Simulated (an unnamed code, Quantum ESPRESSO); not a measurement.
# honeycomb PbTe, layer by layer, part 3 of 9

Wanted: polarisability and band edges of honeycomb PbTe, layer by layer.

Quantum ESPRESSO 7.5; plane-wave DFT, vdW-DF-cx, GBRV ultrasoft pseudopotentials made under PBE; geometry by the unnamed code with PAW datasets.

So far. Step 3 (Ground state, 1 layer: no field): The run needed 13 iterations to bring the estimated error under 1e-09 Ry; the largest force on any atom, held or free, is 0.14 eV/Å.

## (5) Self-consistent run, 1 layer: field 0.1 V/Å

eamp is the field in Hartree atomic units (1 a.u. = 51.42 V/Å). With dipfield on, it is the field in the vacuum beside an isolated sheet. The run starts from the density of the one before.

n1.f1.in reads:

```
&control
  prefix = 'n1.f1'
  outdir = './out'
  pseudo_dir = './pseudo'
  calculation = 'scf'
  tprnfor = .true.
  tefield = .true.
  dipfield = .true.
/
&system
  ibrav = 0
  nat = 2
  ntyp = 2
  ecutwfc = 40
  ecutrho = 200
  input_dft = 'vdw-df-cx'
  occupations = 'smearing'
  smearing = 'fd'
  degauss = 0.004
  edir = 3
  emaxpos = 0.97
  eopreg = 0.04
  eamp = 0.00194469
  nbnd = 14
/
&electrons
  conv_thr = 1e-09
  mixing_beta = 0.4
  electron_maxstep = 120
  mixing_mode = 'plain'
  startingpot = 'file'
/
ATOMIC_SPECIES
  Te  127.6000  te_pbe_v1.uspp.F.UPF
  Pb  207.2000  pb_pbe_v1.uspp.F.UPF
CELL_PARAMETERS angstrom
  4.33985851158837 0.00000000000000 0.00000000000000
  -2.16992925579418 3.75842771986565 -0.00000000000000
  0.00000000000000 -0.00000000000000 18.70000000000000
ATOMIC_POSITIONS crystal
  Te  0.666666666667 0.333333333333 0.455019669640
  Pb  0.333333333333 0.666666666667 0.544980330360
K_POINTS automatic
  6 6 1 0 0 0
```

The run is started by

```
$ cp -r out/n1.f0.save out/n1.f1.save
$ OMP_NUM_THREADS=1 mpirun -n 4 pw.x -nk 2 -in n1.f1.in > n1.f1.out
```

Output:

```text
[banner, memory and clock lines left out]
Program PWSCF v.7.5 starts
[...]
number of electrons       =        20.00
     number of Kohn-Sham states=           14
     kinetic-energy cutoff     =      40.0000  Ry
     charge density cutoff     =     200.0000  Ry
[...]
number of k points=    20  Fermi-Dirac smearing, width (Ry)=  0.0040
[...]
Dense  grid:    98367 G-vectors     FFT dimensions: (  40,  40, 160)
[...]
The initial density is read from file :
[...]
negative rho (up, down):  1.900E-02 0.000E+00
[...]
Starting wfcs are   13 randomized atomic wfcs +    1 random wfcs
[...]
negative rho (up, down):  1.867E-02 0.000E+00
[...]
estimated scf accuracy    <       0.00706523 Ry
[...]
negative rho (up, down):  1.867E-02 0.000E+00
[...]
estimated scf accuracy    <       0.03767640 Ry
[...]
negative rho (up, down):  1.858E-02 0.000E+00
[...]
estimated scf accuracy    <       0.00001355 Ry
[...]
negative rho (up, down):  1.866E-02 0.000E+00
[...]
estimated scf accuracy    <       0.00002748 Ry
[...]
negative rho (up, down):  1.889E-02 0.000E+00
[...]
estimated scf accuracy    <       0.00001530 Ry
[...]
negative rho (up, down):  1.898E-02 0.000E+00
[...]
estimated scf accuracy    <       0.00000108 Ry
[...]
negative rho (up, down):  1.900E-02 0.000E+00
[...]
estimated scf accuracy    <       0.00000011 Ry
[...]
negative rho (up, down):  1.900E-02 0.000E+00
[...]
estimated scf accuracy    <       0.00000001 Ry
[...]
negative rho (up, down):  1.900E-02 0.000E+00
[...]
estimated scf accuracy    <          3.3E-09 Ry
[...]
negative rho (up, down):  1.901E-02 0.000E+00
[...]
estimated scf accuracy    <          1.7E-09 Ry
[...]
negative rho (up, down):  1.901E-02 0.000E+00
[...]
Computed dipole along edir(3) :
        Dipole                0.3109 Ry au,          0.7903 Debye
        Dipole field          0.0019 Ry au,
        E field amplitude [Ha a.u.]:  1.9447E-03
        Potential amp.        0.0032 Ry
        Total length         33.9244 bohr
[...]
the Fermi energy is    -1.6198 ev
!    total energy              =    -190.21421249 Ry
     estimated scf accuracy    <          5.3E-10 Ry
     smearing contrib. (-TS)   =      -0.00000000 Ry
     internal energy E=F+TS    =    -190.21421248 Ry
[...]
one-electron contribution =    -395.05776766 Ry
     hartree contribution      =     202.86010360 Ry
     xc contribution           =     -77.24581237 Ry
     ewald contribution        =      79.22988305 Ry
     electric field correction =      -0.00061910 Ry
     convergence has been achieved in  11 iterations
     negative rho (up, down):  1.901E-02 0.000E+00
[...]
Total force =     0.007546     Total SCF correction =     0.000077
[...]
```

Numbers from this step:

```
free energy                          : -2587.9962 eV
Fermi energy                         : -1.620 eV
dipole along the normal              : 0.1645 e·Å
valence top, on the run's zero       : -2.444 eV
conduction bottom, on the run's zero : -0.8412 eV
gap by band count                    : 1.603 eV
```

## (6) Potential by pp.x, 1 layer

n1.f1.pot.in reads:

```
&inputpp
  prefix = 'n1.f1'
  outdir = './out'
  filplot = 'n1.f1.pot.dat'
  plot_num = 11
/
```

The run is started by

```
$ OMP_NUM_THREADS=1 mpirun -n 4 pp.x -in n1.f1.pot.in > n1.f1.pot.out
```

This step gave:

```
slope of the potential above                                          : 0.1003 eV/Å
upper vacuum line continued to the top atoms, over the valence top    : 4.275 eV
slope of the potential below                                          : 0.09990 eV/Å
lower vacuum line continued to the bottom atoms, over the valence top : 5.933 eV
```

The slope in the vacuum is 0.100 eV/Å for an applied 0.10 V/Å, as it should be.

## (7) Band structure, 1 layer: no field

A bands run reads the converged density and follows the path given under K_POINTS.

n1.f0.bands.in, as its differences from the input of step 5:

```diff
@@ -1,7 +1,6 @@
 &control
-  prefix = 'n1.f1'
+  prefix = 'n1.f0.bands'
   outdir = './out'
   pseudo_dir = './pseudo'
-  calculation = 'scf'
-  tprnfor = .true.
+  calculation = 'bands'
   tefield = .true.
@@ -22,3 +21,3 @@
   eopreg = 0.04
-  eamp = 0.00194469
+  eamp = 0.0
   nbnd = 14
@@ -26,7 +25,6 @@
 &electrons
-  conv_thr = 1e-09
+  conv_thr = 1e-07
   mixing_beta = 0.4
   electron_maxstep = 120
-  mixing_mode = 'plain'
-  startingpot = 'file'
+  mixing_mode = 'local-TF'
 /
@@ -42,3 +40,7 @@
   Pb  0.333333333333 0.666666666667 0.544980330360
-K_POINTS automatic
-  6 6 1 0 0 0
+K_POINTS crystal_b
+4
+  0.0000000000 0.0000000000 0.0000000000 12
+  0.5000000000 0.0000000000 0.0000000000 12
+  0.3333333333 0.3333333333 0.0000000000 12
+  0.0000000000 0.0000000000 0.0000000000 1
```

The run is started by

```
$ cp -r out/n1.f0.save out/n1.f0.bands.save
$ cp out/n1.f0.xml out/n1.f0.bands.xml
$ OMP_NUM_THREADS=1 mpirun -n 4 pw.x -nk 4 -in n1.f0.bands.in > n1.f0.bands.out
```

Output:

```text
[banner, memory and clock lines left out]
Program PWSCF v.7.5 starts

          URL

     Presently no symmetry can be used with electric field

     IMPORTANT: XC functional enforced from input :
     Exchange-correlation= VDW-DF-CX
                           (   1   4  27   0   1   0   0)
     Any further DFT definition will be discarded
     Please, verify this is what you really want

     Atomic positions and unit cell read from directory:
     ./out/n1.f0.bands.save/

     G-vector sticks info

     bravais-lattice index     =            0
     lattice parameter (alat)  =       8.2011  a.u.
     unit-cell volume          =    2058.3536 (a.u.)^3
     number of atoms/cell      =            2
     number of atomic types    =            2
     number of electrons       =        20.00
     number of Kohn-Sham states=           14
     kinetic-energy cutoff     =      40.0000  Ry
     charge density cutoff     =     200.0000  Ry
     Exchange-correlation= VDW-DF-CX
                           (   1   4  27   0   1   0   0)

     celldm(1)=   8.201144  celldm(2)=   0.000000  celldm(3)=   0.000000
     celldm(4)=   0.000000  celldm(5)=   0.000000  celldm(6)=   0.000000

     crystal axes: (cart. coord. in units of alat)
               a(1) = (   1.000000   0.000000   0.000000 )
               a(2) = (  -0.500000   0.866025  -0.000000 )
               a(3) = (   0.000000  -0.000000   4.308896 )

     reciprocal axes: (cart. coord. in units 2 pi/alat)
               b(1) = (  1.000000  0.577350  0.000000 )
               b(2) = ( -0.000000  1.154701  0.000000 )
               b(3) = ( -0.000000  0.000000  0.232078 )

     PseudoPot. # 1 for Te read from file:
     ./pseudo/te_pbe_v1.uspp.F.UPF
     Pseudo is Ultrasoft + core correction, Zval =  6.0
     Generated by new atomic code, or converted to UPF format
     Using radial grid of  891 points,  5 beta functions with:
                l(1) =   0
                l(2) =   0
                l(3) =   1
                l(4) =   1
                l(5) =   2
     Q(r) pseudized with  6 coefficients,  rinner =    1.800   1.800   1.800
                                                       1.800   1.800

     PseudoPot. # 2 for Pb read from file:
     ./pseudo/pb_pbe_v1.uspp.F.UPF
     Pseudo is Ultrasoft + core correction, Zval = 14.0
     Generated by new atomic code, or converted to UPF format
     Using radial grid of  899 points,  6 beta functions with:
                l(1) =   0
                l(2) =   0
                l(3) =   1
                l(4) =   1
                l(5) =   2
                l(6) =   2
     Q(r) pseudized with  6 coefficients,  rinner =    1.000   1.000   1.000
                                                       1.000   1.000

     atomic species   valence    mass     pseudopotential
     Te                6.00   127.60000     Te( 1.00)
     Pb               14.00   207.20000     Pb( 1.00)

     No symmetry found

   Cartesian axes

     site n.     atom                  positions (alat units)
         1        Te     tau(   1) = (   0.5000000   0.2886751   1.9606325  )
         2        Pb     tau(   2) = (  -0.0000000   0.5773503   2.3482637  )

     number of k points=    37  Fermi-Dirac smearing, width (Ry)=  0.0040
                       cart. coord. in units 2pi/alat
        k(    1) = (   0.0000000   0.0000000   0.0000000), wk =   0.0540541
        k(    2) = (   0.0416667   0.0240563   0.0000000), wk =   0.0540541
        k(    3) = (   0.0833333   0.0481125   0.0000000), wk =   0.0540541
        k(    4) = (   0.1250000   0.0721688   0.0000000), wk =   0.0540541
        k(    5) = (   0.1666667   0.0962250   0.0000000), wk =   0.0540541
        k(    6) = (   0.2083333   0.1202813   0.0000000), wk =   0.0540541
        k(    7) = (   0.2500000   0.1443376   0.0000000), wk =   0.0540541
        k(    8) = (   0.2916667   0.1683938   0.0000000), wk =   0.0540541
        k(    9) = (   0.3333333   0.1924501   0.0000000), wk =   0.0540541
        k(   10) = (   0.3750000   0.2165064   0.0000000), wk =   0.0540541
        k(   11) = (   0.4166667   0.2405626   0.0000000), wk =   0.0540541
        k(   12) = (   0.4583333   0.2646189   0.0000000), wk =   0.0540541
        k(   13) = (   0.5000000   0.2886751   0.0000000), wk =   0.0540541
        k(   14) = (   0.4861111   0.3127314   0.0000000), wk =   0.0540541
        k(   15) = (   0.4722222   0.3367877   0.0000000), wk =   0.0540541
        k(   16) = (   0.4583333   0.3608439   0.0000000), wk =   0.0540541
        k(   17) = (   0.4444444   0.3849002   0.0000000), wk =   0.0540541
        k(   18) = (   0.4305556   0.4089564   0.0000000), wk =   0.0540541
        k(   19) = (   0.4166667   0.4330127   0.0000000), wk =   0.0540541
        k(   20) = (   0.4027778   0.4570690   0.0000000), wk =   0.0540541
        k(   21) = (   0.3888889   0.4811252   0.0000000), wk =   0.0540541
        k(   22) = (   0.3750000   0.5051815   0.0000000), wk =   0.0540541
        k(   23) = (   0.3611111   0.5292377   0.0000000), wk =   0.0540541
        k(   24) = (   0.3472222   0.5532940   0.0000000), wk =   0.0540541
        k(   25) = (   0.3333333   0.5773503   0.0000000), wk =   0.0540541
        k(   26) = (   0.3055556   0.5292377   0.0000000), wk =   0.0540541
        k(   27) = (   0.2777778   0.4811252   0.0000000), wk =   0.0540541
        k(   28) = (   0.2500000   0.4330127   0.0000000), wk =   0.0540541
        k(   29) = (   0.2222222   0.3849002   0.0000000), wk =   0.0540541
        k(   30) = (   0.1944444   0.3367877   0.0000000), wk =   0.0540541
        k(   31) = (   0.1666667   0.2886751   0.0000000), wk =   0.0540541
        k(   32) = (   0.1388889   0.2405626   0.0000000), wk =   0.0540541
        k(   33) = (   0.1111111   0.1924501   0.0000000), wk =   0.0540541
        k(   34) = (   0.0833333   0.1443376   0.0000000), wk =   0.0540541
        k(   35) = (   0.0555556   0.0962250   0.0000000), wk =   0.0540541
        k(   36) = (   0.0277778   0.0481125   0.0000000), wk =   0.0540541
        k(   37) = (   0.0000000   0.0000000   0.0000000), wk =   0.0540541

     Dense  grid:    98367 G-vectors     FFT dimensions: (  40,  40, 160)

     Smooth grid:    70523 G-vectors     FFT dimensions: (  36,  36, 144)

     Check: negative core charge=   -0.000003

     The potential is recalculated from file :
     ./out/n1.f0.bands.save/charge-density

     negative rho (up, down):  1.900E-02 0.000E+00

     %%%%%%%%%%%%%%%%%%%%%%%%%%%%%%%%%%%%%%%%%%%%%%%%%%%%%%%%%%%%%%%%%%%%%%%%
     %                                                                      %
     % You are using vdW-DF, which was implemented by the Thonhauser group. %
[...]
Computed dipole along edir(3) :
        Dipole                0.2344 Ry au,          0.5959 Debye
        Dipole field          0.0014 Ry au,

        Potential amp.       -0.0971 Ry
        Total length         33.9244 bohr

     Starting wfcs are   13 randomized atomic wfcs +    1 random wfcs

     Band Structure Calculation
     Davidson diagonalization with overlap

     ethr =  5.00E-10,  avg # of iterations = 80.5

     End of band structure calculation

          k = 0.0000 0.0000 0.0000 (  8849 PWs)   bands (ev):

   -18.6640 -18.6640 -18.6162 -18.6162 -18.6133 -13.4536  -8.9919  -2.7106
    -2.4656  -2.4656  -0.8914   1.1080   1.1637   1.1637

          k = 0.0417 0.0241 0.0000 (  8829 PWs)   bands (ev):

   -18.6645 -18.6634 -18.6167 -18.6162 -18.6128 -13.4392  -8.9957  -2.7610
    -2.5412  -2.4906  -0.7875   1.0928   1.1385   1.1858

          k = 0.0833 0.0481 0.0000 (  8821 PWs)   bands (ev):

   -18.6659 -18.6618 -18.6179 -18.6163 -18.6116 -13.3964  -9.0082  -2.9975
    -2.6004  -2.5617  -0.5767   0.9577   1.2082   1.2463

          k = 0.1250 0.0722 0.0000 (  8811 PWs)   bands (ev):

   -18.6683 -18.6594 -18.6197 -18.6162 -18.6096 -13.3260  -9.0325  -3.3430
    -2.6684  -2.6121  -0.4206   0.8607   1.3288   1.3295

          k = 0.1667 0.0962 0.0000 (  8788 PWs)   bands (ev):

   -18.6716 -18.6562 -18.6219 -18.6161 -18.6071 -13.2297  -9.0731  -3.6963
    -2.7973  -2.6260  -0.4066   0.8796   1.4164   1.4894

          k = 0.2083 0.1203 0.0000 (  8784 PWs)   bands (ev):

   -18.6756 -18.6527 -18.6243 -18.6158 -18.6042 -13.1098  -9.1353  -4.0175
    -2.9358  -2.6631  -0.4875   0.9739   1.4906   1.6660

          k = 0.2500 0.1443 0.0000 (  8776 PWs)   bands (ev):

   -18.6801 -18.6493 -18.6267 -18.6151 -18.6010 -12.9700  -9.2232  -4.2858
    -3.0730  -2.7378  -0.5716   1.0585   1.5425   1.8364

          k = 0.2917 0.1684 0.0000 (  8796 PWs)   bands (ev):

   -18.6847 -18.6462 -18.6290 -18.6142 -18.5978 -12.8155  -9.3374  -4.4900
    -3.2006  -2.8543  -0.6086   1.0753   1.5708   2.0105

          k = 0.3333 0.1925 0.0000 (  8774 PWs)   bands (ev):

   -18.6890 -18.6436 -18.6310 -18.6128 -18.5948 -12.6543  -9.4729  -4.6277
    -3.3123  -3.0027  -0.5882   1.0108   1.5799   2.2163

          k = 0.3750 0.2165 0.0000 (  8798 PWs)   bands (ev):

   -18.6928 -18.6418 -18.6326 -18.6114 -18.5923 -12.4978  -9.6169  -4.7051
    -3.4033  -3.1621  -0.5224   0.8937   1.5771   2.4593

          k = 0.4167 0.2406 0.0000 (  8810 PWs)   bands (ev):

   -18.6958 -18.6406 -18.6339 -18.6100 -18.5903 -12.3619  -9.7492  -4.7364
    -3.4705  -3.3062  -0.4345   0.7643   1.5693   2.7177

          k = 0.4583 0.2646 0.0000 (  8806 PWs)   bands (ev):

   -18.6976 -18.6400 -18.6346 -18.6091 -18.5890 -12.2670  -9.8445  -4.7416
    -3.5116  -3.4083  -0.3560   0.6605   1.5624   2.9313

          k = 0.5000 0.2887 0.0000 (  8826 PWs)   bands (ev):

   -18.6983 -18.6398 -18.6349 -18.6087 -18.5886 -12.2325  -9.8796  -4.7405
    -3.5255  -3.4454  -0.3233   0.6196   1.5596   3.0101

          k = 0.4861 0.3127 0.0000 (  8796 PWs)   bands (ev):

   -18.6981 -18.6399 -18.6348 -18.6088 -18.5886 -12.2294  -9.8810  -4.7398
    -3.5573  -3.4337  -0.2968   0.6246   1.5361   3.0192

          k = 0.4722 0.3368 0.0000 (  8808 PWs)   bands (ev):

   -18.6977 -18.6403 -18.6344 -18.6092 -18.5887 -12.2202  -9.8853  -4.7383
    -3.6284  -3.4188  -0.2243   0.6411   1.4717   3.0470

          k = 0.4583 0.3608 0.0000 (  8784 PWs)   bands (ev):

   -18.6970 -18.6410 -18.6337 -18.6098 -18.5887 -12.2052  -9.8926  -4.7378
    -3.7188  -3.4102  -0.1258   0.6745   1.3824   3.0941

          k = 0.4444 0.3849 0.0000 (  8790 PWs)   bands (ev):

   -18.6961 -18.6419 -18.6329 -18.6105 -18.5888 -12.1850  -9.9028  -4.7413
    -3.8146  -3.4076  -0.0317   0.7352   1.2881   3.1618

          k = 0.4306 0.4090 0.0000 (  8792 PWs)   bands (ev):

   -18.6950 -18.6429 -18.6318 -18.6115 -18.5889 -12.1603  -9.9161  -4.7528
    -3.9020  -3.4108   0.0257   0.8338   1.2074   3.2514

          k = 0.4167 0.4330 0.0000 (  8806 PWs)   bands (ev):

   -18.6940 -18.6439 -18.6306 -18.6126 -18.5890 -12.1322  -9.9320  -4.7763
    -3.9688  -3.4202   0.0321   0.9665   1.1532   3.3637

          k = 0.4028 0.4571 0.0000 (  8812 PWs)   bands (ev):

   -18.6929 -18.6449 -18.6292 -18.6138 -18.5892 -12.1022  -9.9502  -4.8126
    -4.0076  -3.4366  -0.0028   1.0957   1.1455   3.4972

          k = 0.3889 0.4811 0.0000 (  8806 PWs)   bands (ev):

   -18.6920 -18.6459 -18.6277 -18.6152 -18.5893 -12.0719  -9.9698  -4.8578
    -4.0178  -3.4604  -0.0592   1.1136   1.2641   3.6455

          k = 0.3750 0.5052 0.0000 (  8792 PWs)   bands (ev):

   -18.6913 -18.6466 -18.6261 -18.6165 -18.5894 -12.0436  -9.9892  -4.9043
    -4.0050  -3.4914  -0.1187   1.1274   1.3760   3.7947

          k = 0.3611 0.5292 0.0000 (  8808 PWs)   bands (ev):

   -18.6908 -18.6472 -18.6246 -18.6179 -18.5895 -12.0199 -10.0064  -4.9441
    -3.9780  -3.5268  -0.1685   1.1482   1.4524   3.9243

          k = 0.3472 0.5533 0.0000 (  8808 PWs)   bands (ev):

   -18.6905 -18.6475 -18.6233 -18.6191 -18.5895 -12.0036 -10.0188  -4.9709
    -3.9490  -3.5590  -0.2010   1.1684   1.4915   4.0137

          k = 0.3333 0.5774 0.0000 (  8784 PWs)   bands (ev):

   -18.6905 -18.6476 -18.6227 -18.6196 -18.5895 -11.9976 -10.0236  -4.9804
    -3.9351  -3.5738  -0.2121   1.1779   1.5013   4.0489

          k = 0.3056 0.5292 0.0000 (  8802 PWs)   bands (ev):

   -18.6906 -18.6473 -18.6242 -18.6183 -18.5895 -12.0259  -9.9996  -4.9396
    -4.0006  -3.5042  -0.1693   1.1180   1.4950   3.8302

          k = 0.2778 0.4811 0.0000 (  8788 PWs)   bands (ev):

   -18.6906 -18.6467 -18.6261 -18.6170 -18.5897 -12.1152  -9.9217  -4.8166
    -4.1386  -3.3465  -0.0588   0.9522   1.5019   3.4049

          k = 0.2500 0.4330 0.0000 (  8794 PWs)   bands (ev):

   -18.6899 -18.6462 -18.6275 -18.6164 -18.5903 -12.2584  -9.7945  -4.6184
    -4.2715  -3.1638   0.0626   0.7881   1.4913   2.9877

          k = 0.2222 0.3849 0.0000 (  8770 PWs)   bands (ev):

   -18.6882 -18.6463 -18.6281 -18.6163 -18.5919 -12.4370  -9.6368  -4.3847
    -4.3299  -2.9857   0.0851   0.7615   1.4436   2.6146

          k = 0.1944 0.3368 0.0000 (  8780 PWs)   bands (ev):

   -18.6854 -18.6472 -18.6279 -18.6165 -18.5944 -12.6310  -9.4721  -4.3768
    -4.0410  -2.8313  -0.0106   0.8774   1.3714   2.2966

          k = 0.1667 0.2887 0.0000 (  8794 PWs)   bands (ev):

   -18.6817 -18.6490 -18.6268 -18.6166 -18.5977 -12.8235  -9.3210  -4.2964
    -3.7048  -2.7143  -0.1197   0.9649   1.3273   2.0374

          k = 0.1389 0.2406 0.0000 (  8800 PWs)   bands (ev):

   -18.6775 -18.6516 -18.6251 -18.6166 -18.6015 -13.0021  -9.1978  -4.1154
    -3.3658  -2.6406  -0.1923   0.9202   1.3416   1.8328

          k = 0.1111 0.1925 0.0000 (  8795 PWs)   bands (ev):

   -18.6733 -18.6549 -18.6229 -18.6166 -18.6052 -13.1578  -9.1078  -3.8375
    -3.0539  -2.6060  -0.2375   0.8345   1.3245   1.6589

          k = 0.0833 0.1443 0.0000 (  8815 PWs)   bands (ev):

   -18.6695 -18.6583 -18.6205 -18.6164 -18.6085 -13.2844  -9.0488  -3.4823
    -2.7975  -2.5969  -0.3183   0.8153   1.2624   1.4812

          k = 0.0556 0.0962 0.0000 (  8821 PWs)   bands (ev):

   -18.6665 -18.6612 -18.6184 -18.6163 -18.6110 -13.3775  -9.0143  -3.0927
    -2.6244  -2.5839  -0.5051   0.9165   1.1934   1.3104

          k = 0.0278 0.0481 0.0000 (  8835 PWs)   bands (ev):

   -18.6646 -18.6633 -18.6168 -18.6163 -18.6127 -13.4345  -8.9970  -2.7835
    -2.5562  -2.4995  -0.7573   1.0774   1.1387   1.1969

          k = 0.0000 0.0000 0.0000 (  8849 PWs)   bands (ev):

   -18.6640 -18.6640 -18.6162 -18.6162 -18.6133 -13.4536  -8.9919  -2.7106
    -2.4656  -2.4656  -0.8914   1.1080   1.1637   1.1637

     XML data file, pseudopotentials, collected wavefunctions

Note: The following floating-point exceptions are signalling: IEEE_UNDERFLOW_FLAG
Note: The following floating-point exceptions are signalling: IEEE_UNDERFLOW_FLAG
Note: The following floating-point exceptions are signalling: IEEE_UNDERFLOW_FLAG
Note: The following floating-point exceptions are signalling: IEEE_UNDERFLOW_FLAG
```

This step gave:

| Quantity | Value |
| --- | --- |
| dipole along the normal | 0.1241 e·Å |
| valence top, on the run's zero | -2.466 eV |
| conduction bottom, on the run's zero | -0.8914 eV |
| gap by band count | 1.574 eV |

[end of part 3 of 9]

[Logs are printed without paths, hosts, clocks, repeated set-up lines and the standing remarks that a program may print on its own settings, such as how far it seeks lower states.]

[Hosts, paths, dates, database ids (printed as entryN), source tags and the programs' standing remarks are cut or masked in the printed files.]

[Maps of the electrostatic potential energy from the unnamed code leave out the sawtooth potential of an applied field or a dipole correction, so their vacuum need not be flat; planar profiles and work functions include it.]
